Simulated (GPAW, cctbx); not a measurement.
## PbTe with a Te vacancy: what bonding does to one electron reflection, worked out

PbTe with a Te vacancy, Fm-3m (no. 225), a = 13.0019 Å, b = 13.0019 Å, c = 13.0019 Å, α = 90.00°, β = 90.00°, γ = 90.00°.

```
atom  mult.       x    y    z
 Pb1     24  0.2572    0    0
 Pb2      8     1/4  1/4  3/4
 Te1     24     1/4  3/4    0
 Te2      4       0    0    0
```

The cell is our own: PbTe with a Te vacancy, neutral, in a cell of 15 atoms, repeated periodically, so this is a dense ordered array of defects; cell and atoms are relaxed.

A DFT run (GPAW, PBE, 450 eV, 3×3×3 k-points, Fermi–Dirac width 0.1 eV, spin-polarised) gives the static X-ray structure factor of 222 as 1098.780 e for the conventional cell; superposed free atoms give 1102.930 e. **Problem.** Find the Fourier component V of the crystal potential and the two-beam extinction distance at 300 kV in both cases.

### 1. Geometry

The cell volume is Ω = 2197.99 Å³ and d(222) = 3.7533 Å, so g = 1/d = 0.2664 Å⁻¹.

### 2. The nuclei

Electrons feel nuclei as well as electrons, so the nuclear charges are summed with the same phases.

Phase sums Σ exp(2πi h·x), turned so that the total is real and positive: Pb +31.903, Te -28.000. Then F_Z = 82 × (+31.903) + 52 × (-28.000) = 1160.01 e. The electron term has the same sign for this reflection.

### 3. Mott–Bethe

Poisson's equation, term by term, gives V = (e/4πε₀)(F_Z − F)/(πΩg²), with e/4πε₀ = 14.3996 V Å.

The prefactor is 14.3996 × 3.7533²/(π × 2197.99) = 0.02938 V per electron. Free atoms: (1160.01 − 1102.930) × 0.02938 = 1.677 V. Crystal: (1160.01 − 1098.780) × 0.02938 = 1.799 V. F changes by -0.38 % and V by +7.3 %: the same 4.15 e is measured against F_Z − F = 57.1 e in place of F = 1102.9 e.

### 4. Extinction distance

In the two-beam case ξ = 1/(λU) with U = 2γm₀eV/h², that is ξ = 150.41 V Å²/(γλV).

At 300 kV, λ = 0.01969 Å and γ = 1.5871. Free atoms: ξ = 2871 Å. Crystal: ξ = 2676 Å. The thickness fringes go as sin²(πt/ξ), so the two patterns slip by a quarter of a period when t|1/ξ₁ − 1/ξ₀| = 1/4, at t ≈ 987 nm, thicker than usual samples. Thermal motion, absorption and many-beam coupling, left out here, change a real pattern.

### 5. Answer

V(222) is 1.80 V against 1.68 V, and ξ is 2676 against 2871 Å. Limits: static atoms, two beams.

What the underlying runs cost (Te7Pb8), on shared hosts:

| program | run | level | atoms | k-mesh | cutoff | hardware | wall time |
| --- | --- | --- | --- | --- | --- | --- | --- |
| GPAW | relaxation | PBE, spin-polarised | 15 | 2×2×2 | 570 eV | 8 MPI ranks of Arm Neoverse V2 | 3.9 min |
| GPAW | SCF and density | PBE, spin-polarised | 15 | 3×3×3 | 450 eV | 8 MPI ranks of Arm Neoverse V2 | 59 s |
| cctbx | structure factors | – | – | – | – | 1 thread of Arm Neoverse V2 | 0.36 s |

Each time is that of one step. Some steps read the files of earlier runs, which need not all be listed here.

[Outputs are excerpts: Python notices, other lines and further rows are left out; steps that failed or that the build refused (PBEsol, TPSS) are not shown.]

[Logs are printed without paths, hosts, clocks, repeated set-up lines and the standing remarks that a program may print on its own settings, such as how far it seeks lower states.]
